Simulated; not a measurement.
## LaGaS3 in R-3c, a phase reached by a soft mode: a soft mode frozen in

Aim: this structure of LaGaS3 in R-3c, a phase reached by a soft mode is to be tested for unstable modes, and one is followed downhill.

Method: DFT PBEsol, scalar-relativistic, plane waves, PAW; PAW set soft_1.

This is a report of a sequence of runs, with most program output left out.

The structure was built from a prototype and need not be the compound's stable phase.

### 1. The starting structure

The structure is trigonal, space group R-3c (No. 167). Conventional cell: a = 6.850 Å, b = 6.850 Å, c = 15.170 Å, α = 90.00°, β = 90.00°, γ = 120.00°. Nearest to La lie 9 S at 2.82 to 3.27 Å. Nearest to Ga lie 6 S at 2.42 Å. Nearest to S lie 2 Ga at 2.42 Å and 3 La at 2.82 to 3.27 Å. Farther neighbours and most contacts between anions are not listed.

Structure file:

```cif
data_structure
_symmetry_space_group_name_H-M 'P 1'
_symmetry_Int_Tables_number 1
_cell_length_a 6.4196
_cell_length_b 6.4196
_cell_length_c 6.4196
_cell_angle_alpha 64.490
_cell_angle_beta 64.490
_cell_angle_gamma 64.490
_cell_volume 205.49
loop_
_atom_site_label
_atom_site_type_symbol
_atom_site_fract_x
_atom_site_fract_y
_atom_site_fract_z
_atom_site_occupancy
La1 La 0.25000 0.25000 0.25000 1
La2 La 0.75000 0.75000 0.75000 1
Ga3 Ga 0.50000 0.50000 0.50000 1
Ga4 Ga 0.00000 0.00000 0.00000 1
S5 S 0.83820 0.25000 0.66180 1
S6 S 0.16180 0.75000 0.33820 1
S7 S 0.33820 0.16180 0.75000 1
S8 S 0.66180 0.83820 0.25000 1
S9 S 0.75000 0.33820 0.16180 1
S10 S 0.25000 0.66180 0.83820 1
```

### 2. Zone-centre response

This phase was reached earlier by freezing in an unstable mode of a structure of higher symmetry and relaxing. Its zone-centre modes can show that it is still unstable.

Contents of input.yaml:

```yaml
crystal:
  lattice:
    - [3.4251140908, 1.9774905423, 5.056606617]
    - [-3.4251140908, 1.9774905423, 5.056606617]
    - [0.0, -3.9549810846, 5.056606617]
  atoms:
    - { symbol: La, position: [0.25, 0.25, 0.25] }
    - { symbol: La, position: [0.75, 0.75, 0.75] }
    - { symbol: Ga, position: [0.5, 0.5, 0.5] }
    - { symbol: Ga, position: [0.0, 0.0, 0.0] }
    - { symbol: S, position: [0.8382002443, 0.25, 0.6617997557] }
    - { symbol: S, position: [0.1617997557, 0.75, 0.3382002443] }
    - { symbol: S, position: [0.3382002443, 0.1617997557, 0.75] }
    - { symbol: S, position: [0.6617997557, 0.8382002443, 0.25] }
    - { symbol: S, position: [0.75, 0.3382002443, 0.1617997557] }
    - { symbol: S, position: [0.25, 0.6617997557, 0.8382002443] }
kpoints:
  mp_grid: { grid: [6, 6, 6] }
hamiltonian:
  xc: pbesol
  pseudopotentials: { kind: paw, paw: { folder: soft_1 }, xc_functional: pbe }
scf:
  occupations: { method: fixed }
output:
  eigenvalues: true
phonons:
  method: dfpt
  dielectric: true
  rigid_motions: translations
```

Started as:

```console
$ dft run input.yaml --threads 8 --pin off --max-ram 16384MiB --backend cpu --events-out ev --progress --plain --runs-dir out
```

Run time: 5.7 min. Hardware: 8 threads of Arm Neoverse V1, shared host; peak memory 5.6 GiB; 43 min of CPU time.

Numbers from this step:

| Item | Value |
| --- | --- |
| gap on the k-mesh | 0.4545 eV |
| volume per atom | 20.55 Å³ |
| sum-rule residual before enforcement | 2.15e-4 eV/Å² |
| miss of the charge sum rule | 0.01575 e |
| estimated error of the dielectric tensor | 0.1356 |
| estimated error of the Born charges | 0.06062 e |
| point group | -3m |
| highest optical mode at the zone centre (no LO-TO term) | 353.9 cm⁻¹ |
| lowest optical zone-centre mode | -43.12 cm⁻¹ |
| mean high-frequency dielectric constant | 11.08 |
| largest Born charge (third of the trace) | 4.447 e |
| top of the zone-centre spectrum with the field | 353.9 cm⁻¹ |

Patterns of degenerate modes are one choice out of their space. The modes at Γ (shares of kinetic energy by element, %) (negative means imaginary):

```
mode  frequency (cm⁻¹)  symmetry  La %  Ga %  S %
   1             -43.1        Eu     5     4   92
   2             -43.1        Eu     5     4   92
   3             -24.8       A2u    31     1   68
   4               0.0  acoustic    46    23   32
   5               0.0  acoustic    46    23   32
   6               0.0  acoustic    46    23   32
   7              28.4        Eg    33     0   67
   8              28.4        Eg    33     0   67
   9              39.0       A2g    98     0    2
  10              74.3        Eu    27    66    7
  11              74.3        Eu    27    66    7
  12              85.8       A2u    24    63   14
  13             118.4        Eg    62     0   38
  14             118.4        Eg    62     0   38
  15             139.1       A2g     2     0   98
  16             184.0       A1u     0    97    3
  17             186.7        Eu    14    69   17
  18             186.7        Eu    14    69   17
  19             198.7        Eg     0     0  100
  20             198.7        Eg     0     0  100
  21             222.9       A1g     0     0  100
  22             232.5        Eu     8    32   60
  23             232.5        Eu     8    32   60
  24             243.8       A2u     0    13   87
  25             283.1       A1u     0     3   97
  26             284.0        Eg     5     0   95
  27             284.0        Eg     5     0   95
  28             341.2        Eu     1     7   93
  29             341.2        Eu     1     7   93
  30             353.9       A2g     0     0  100
```

Displacements in mode 1 (-43.1 cm⁻¹), the largest set to 1:
```
La1 -0.04  0.17  0.00
La2 -0.04  0.17  0.00
Ga3 -0.15  0.17  0.00
Ga4  0.06  0.22  0.00
S5   0.54 -0.25 -0.69
S6   0.54 -0.25 -0.69
S7  -0.02 -0.86  1.00
S8  -0.02 -0.86  1.00
S9  -0.27 -0.07 -0.31
S10 -0.27 -0.07 -0.31
```

Displacements in mode 8 (28.4 cm⁻¹), the largest set to 1:
```
La1 -0.48 -0.26  0.00
La2  0.48  0.26  0.00
Ga3  0.00  0.00  0.00
Ga4  0.00  0.00  0.00
S5  -0.53 -0.11  0.52
S6   0.53  0.11 -0.52
S7   0.38  0.37 -0.48
S8  -0.38 -0.37  0.48
S9   0.68  0.38  1.00
S10 -0.68 -0.38 -1.00
```

Before it was imposed, the acoustic sum rule was missed by 2.1e-4 eV/Å² and the charge sum rule by 0.016 e. Small misses are needed for a sound result but don't prove that mesh and cutoff are converged. The lowest optical mode is imaginary, 43.1i cm⁻¹, so the energy falls along it.

The log warns of the k mesh: “the force constants stand on the 6×6×6 k-mesh, whose period is 13.58 times the interband length at k = (0.0000, 0.0000, 0.0000), direct gap 0.455 eV, under 14: take them and everything formed from them as unconverged”.

### 3. The mode frozen in, largest atomic shift 0 Å

The mode followed lies at Γ with frequency 43.1i cm⁻¹ and is 2-fold degenerate, the softest among the wavevectors solved. At small amplitude the distorted cell has space group no. 5 by a symmetry search on the positions. The undistorted cell that holds it gives the zero of energy on the same k mesh.

input.yaml: that of step 2 with these lines changed.

```diff
@@ -22,8 +22,6 @@
 scf:
-  occupations: { method: fixed }
+  occupations: { method: gaussian, width: 0.02 }
 output:
+  forces: true
+  stress: true
   eigenvalues: true
-phonons:
-  method: dfpt
-  dielectric: true
-  rigid_motions: translations
```

Elapsed: 5.3 s, on 8 threads; peak memory 0.98 GiB.

This step gave:

- pressure: 0.004025 GPa
- energy from the undistorted cell: 0 meV/atom

At this level the gap is 0.45 eV on the k-mesh of the self-consistent run, which can miss the band edges.

### 4. The mode frozen in, largest atomic shift 0.14 Å

The atoms are moved along the unstable eigenvector, the largest shift by 0.14 Å, with the cell fixed.

input.yaml, the sections that differ from step 3:

```yaml
crystal:
  lattice:
    - [3.4251140908, 1.9774905423, 5.056606617]
    - [-3.4251140908, 1.9774905423, 5.056606617]
    - [0.0, -3.9549810846, 5.056606617]
  atoms:
    - { symbol: La, position: [0.2469187392, 0.25, 0.2530812608] }
    - { symbol: La, position: [0.7469187392, 0.75, 0.7530812608] }
    - { symbol: Ga, position: [0.4975348796, 0.4978547922, 0.5046103282] }
    - { symbol: Ga, position: [-0.0046103282, 0.0021452078, 0.0024651204] }
    - { symbol: S, position: [0.8369002252, 0.25, 0.6630997748] }
    - { symbol: S, position: [0.1604997366, 0.75, 0.3395002634] }
    - { symbol: S, position: [0.3382043038, 0.1631038343, 0.7276602244] }
    - { symbol: S, position: [0.6618038152, 0.8395043229, 0.2276602244] }
    - { symbol: S, position: [0.7723397756, 0.3368961657, 0.1617956962] }
    - { symbol: S, position: [0.2723397756, 0.6604956771, 0.8381961848] }
# kpoints, hamiltonian, scf, output: as in step 3
```

Elapsed: 15 s, on 8 threads; peak memory 1 GiB.

Numbers from this step:

* pressure: 0.2456 GPa
* gap on the k-mesh: 0.5815 eV
* energy from the undistorted cell: -0.437 meV/atom

The energy, extrapolated to zero smearing, is -0.44 meV/atom against the undistorted cell.

The run ends at a pressure of 0.25 GPa, with forces up to 0.022 eV/Å.

### 5. Energy along the mode, all amplitudes (two of the runs are shown above)

An imaginary frequency means negative curvature, so the energy should fall and then rise again as anharmonic terms take over.

This step gave:

```
depth at the lowest point sampled  : 0.437 meV/atom
largest atomic shift at that point : 0.14 Å
```

The energy from the parent by largest atomic shift:

```
largest atomic shift (Å)  energy from the parent (meV/atom)
                   0.000                                  0
                   0.040                             -0.073
                   0.080                             -0.252
                   0.140                             -0.437
                   0.220                              0.665
                   0.320                               7.93
```

Displacement at unit largest shift by atom:

```
atom  x (Å)  y (Å)  z (Å)  size
 La1  -0.07  -0.13   0.00  0.15
 La2  -0.07  -0.13   0.00  0.15
 Ga3  -0.01  -0.20   0.00  0.20
 Ga4  -0.17  -0.10   0.00  0.20
  S5  -0.03  -0.06   0.00  0.06
  S6  -0.03  -0.06   0.00  0.06
  S7  -0.03   0.65  -0.76  1.00
  S8  -0.03   0.65  -0.76  1.00
  S9   0.58   0.30   0.76  1.00
 S10   0.58   0.30   0.76  1.00
```

The lowest of the steps tried is at 0.14 Å, 0.437 meV/atom below the parent; the bottom of the well need not coincide with a step.

### 6. Relaxation from the frozen mode

Starting from the lowest point found, all atoms and the cell are let go, so that strain and other modes of the same symmetry can join in.

input.yaml: that of step 4 with these lines changed.

```diff
@@ -22,3 +22,3 @@
 scf:
-  occupations: { method: gaussian, width: 0.02 }
+  occupations: { method: fixed }
 output:
@@ -27 +27,6 @@
   eigenvalues: true
+relax:
+  adjacent_minimum: "off"
+  f_tol: 0.002
+  max_steps: 120
+  cell: { stress_tol: 0.03 }
```

The job ended after 3.1 min (8 threads; peak memory 1.1 GiB; 24 min of CPU time).

Step by step:

```
step  energy less that of the first step (eV)  largest force component (eV/Å)  pressure (GPa)  volume (Å³)
   1                                   0.0000                          0.0189            0.25       205.49
   2                                  -0.0016                          0.0483           -0.12       206.44
   3                                  -0.0026                          0.0478           -0.07       206.35
   4                                  -0.0051                          0.0469            0.06       206.18
   5                                  -0.0085                          0.0967            0.23       206.15
   6                                  -0.0106                          0.0613            0.18       206.46
   7                                  -0.0127                          0.0184           -0.05       207.14
   8                                  -0.0130                          0.0098            0.01       207.12
   9                                  -0.0129                          0.0278           -0.03       207.47
  10                                  -0.0133                          0.0081            0.01       207.20
  11                                  -0.0134                          0.0037            0.00       207.26
  12                                  -0.0134                          0.0056            0.00       207.30
  13                                  -0.0134                          0.0013            0.00       207.29
 14*                                  -0.0138                          0.0012            0.00       207.29
```

Relaxation steps marked * repeat the geometry before them on a plane-wave basis chosen anew for their cell, so energy and pressure can jump there. Relaxation step 9 was tried and not accepted.

The run keeps the 2 symmetry operations that it works with, so distortions that break them were not tested.

| cell as run | before | after | change |
| --- | --- | --- | --- |
| a (Å) | 6.420 | 6.520 | +1.6 % |
| b (Å) | 6.420 | 6.311 | -1.7 % |
| c (Å) | 6.420 | 6.520 | +1.6 % |
| α (°) | 64.49 | 64.28 | -0.3 % |
| β (°) | 64.49 | 64.09 | -0.6 % |
| γ (°) | 64.49 | 64.28 | -0.3 % |
| volume (Å³/atom) | 20.55 | 20.73 | +0.9 % |

The atoms that moved most (Å, as changes of fractional coordinates times the final cell):

```csv
atom,dx,dy,dz,length
S7,0.011,0.105,-0.084,0.135
S9,0.086,0.062,0.084,0.135
La1,-0.043,-0.075,0.000,0.087
S5,-0.030,-0.052,0.000,0.061
S8,-0.020,-0.018,-0.014,0.030
S10,-0.006,-0.026,0.014,0.030
La2,0.010,0.018,0.000,0.020
Ga4,0.005,-0.012,-0.002,0.013
```

Numbers from this step:

```yaml
pressure: 0.001446 GPa
gap_on_the_k_mesh: 0.7756 eV
volume_per_atom: 20.73 Å³
```

The distorted start has space group C2; the relaxation ends in C2.

### 7. The new phase in its own primitive cell

The relaxed structure is symmetrised, reduced to its primitive cell and relaxed tightly, as its phonons need.

Contents of input.yaml:

```yaml
crystal:
  lattice:
    - [5.5269446139, -3.459738021, 0.0]
    - [5.5269446139, 3.459738021, 0.0]
    - [-3.2314919071, 0.0, 5.4203685417]
  atoms:
    - { symbol: La, position: [0.234356279, 0.765643721, 0.0] }
    - { symbol: La, position: [0.7498534366, 0.2501465634, 0.5] }
    - { symbol: Ga, position: [0.9950648075, 0.5043831867, 0.2497885428] }
    - { symbol: Ga, position: [0.4956168133, 0.0049351925, 0.7502114572] }
    - { symbol: S, position: [0.8281537933, 0.1718462067, 0.0] }
    - { symbol: S, position: [0.160579013, 0.839420987, 0.5] }
    - { symbol: S, position: [0.7952728014, 0.6568402809, 0.9147695452] }
    - { symbol: S, position: [0.270265382, 0.3434723833, 0.5899034029] }
    - { symbol: S, position: [0.3431597191, 0.2047271986, 0.0852304548] }
    - { symbol: S, position: [0.6565276167, 0.729734618, 0.4100965971] }
kpoints:
  mp_grid: { grid: [4, 4, 4] }
hamiltonian:
  xc: pbesol
  pseudopotentials: { kind: paw, paw: { folder: soft_1 }, xc_functional: pbe }
scf:
  occupations: { method: fixed }
output:
  forces: true
  stress: true
  eigenvalues: true
relax:
  adjacent_minimum: "off"
  f_tol: 0.001
  max_steps: 60
  cell: { stress_tol: 0.01 }
```

It took 33 s on 8 threads; peak memory 0.9 GiB; 4 min of CPU time.

Little changed from the start: no atom moved by 0.005 Å and no cell edge by 0.1 %.

This step gave:

```
pressure           : -4.92e-4 GPa
gap on the k-mesh  : 0.7813 eV
direct gap on mesh : 0.7813 eV
```

The largest force component left is 0.86 meV/Å and the pressure is 0.000 GPa, within the tolerances set. The cell now holds 20.73 Å³/atom.

### 8. Modes of the new phase

A relaxed structure may still be a saddle point, so its zone-centre modes are computed. The response to a homogeneous field gives the Born charges and the dielectric tensor.

Contents of input.yaml:

```yaml
crystal:
  lattice:
    - [5.5287536355, -3.4583226482, 0.0004980475]
    - [5.5287536355, 3.4583226482, 0.0004980475]
    - [-3.2320611615, 0.0, 5.4213922342]
  atoms:
    - { symbol: La, position: [0.2343440896, 0.7656559104, 0.0] }
    - { symbol: La, position: [0.7495270877, 0.2504729123, 0.5] }
    - { symbol: Ga, position: [0.994947595, 0.5044485082, 0.2497697915] }
    - { symbol: Ga, position: [0.4955514918, 0.005052405, 0.7502302085] }
    - { symbol: S, position: [0.8280216963, 0.1719783037, 0.0] }
    - { symbol: S, position: [0.1604486811, 0.8395513189, 0.5] }
    - { symbol: S, position: [0.795523563, 0.6569262402, 0.9147914734] }
    - { symbol: S, position: [0.2709682969, 0.3435565994, 0.5899855538] }
    - { symbol: S, position: [0.3430737598, 0.204476437, 0.0852085266] }
    - { symbol: S, position: [0.6564434006, 0.7290317031, 0.4100144462] }
kpoints:
  mp_grid: { grid: [4, 4, 4] }
hamiltonian:
  xc: pbesol
  pseudopotentials: { kind: paw, paw: { folder: soft_1 }, xc_functional: pbe }
scf:
  occupations: { method: fixed }
output:
  eigenvalues: true
phonons:
  method: dfpt
  dielectric: true
  rigid_motions: translations
```

Run time: 5.9 min. Hardware: 8 threads; peak memory 2.8 GiB; 44 min of CPU time.

Numbers from this step:

| Item | Value |
| --- | --- |
| sum-rule residual before enforcement | 1.43e-4 eV/Å² |
| miss of the charge sum rule | 0.07885 e |
| estimated error of the dielectric tensor | 0.04574 |
| estimated error of the Born charges | 0.04741 e |
| point group | 2 |
| highest optical mode at the zone centre (no LO-TO term) | 350.6 cm⁻¹ |
| lowest optical zone-centre mode | 8.12 cm⁻¹ |
| mean high-frequency dielectric constant | 10.65 |
| largest Born charge (third of the trace) | 4.420 e |
| mean static dielectric constant | 496.1 |
| top of the zone-centre spectrum with the field | 352.6 cm⁻¹ |

[end of part 1 of 2]

[Logs are printed without paths, hosts, clocks, repeated set-up lines and the standing remarks that a program may print on its own settings, such as how far it seeks lower states.]

[Hosts, paths, dates, database ids (printed as entryN), source tags and the programs' standing remarks are cut or masked in the printed files.]
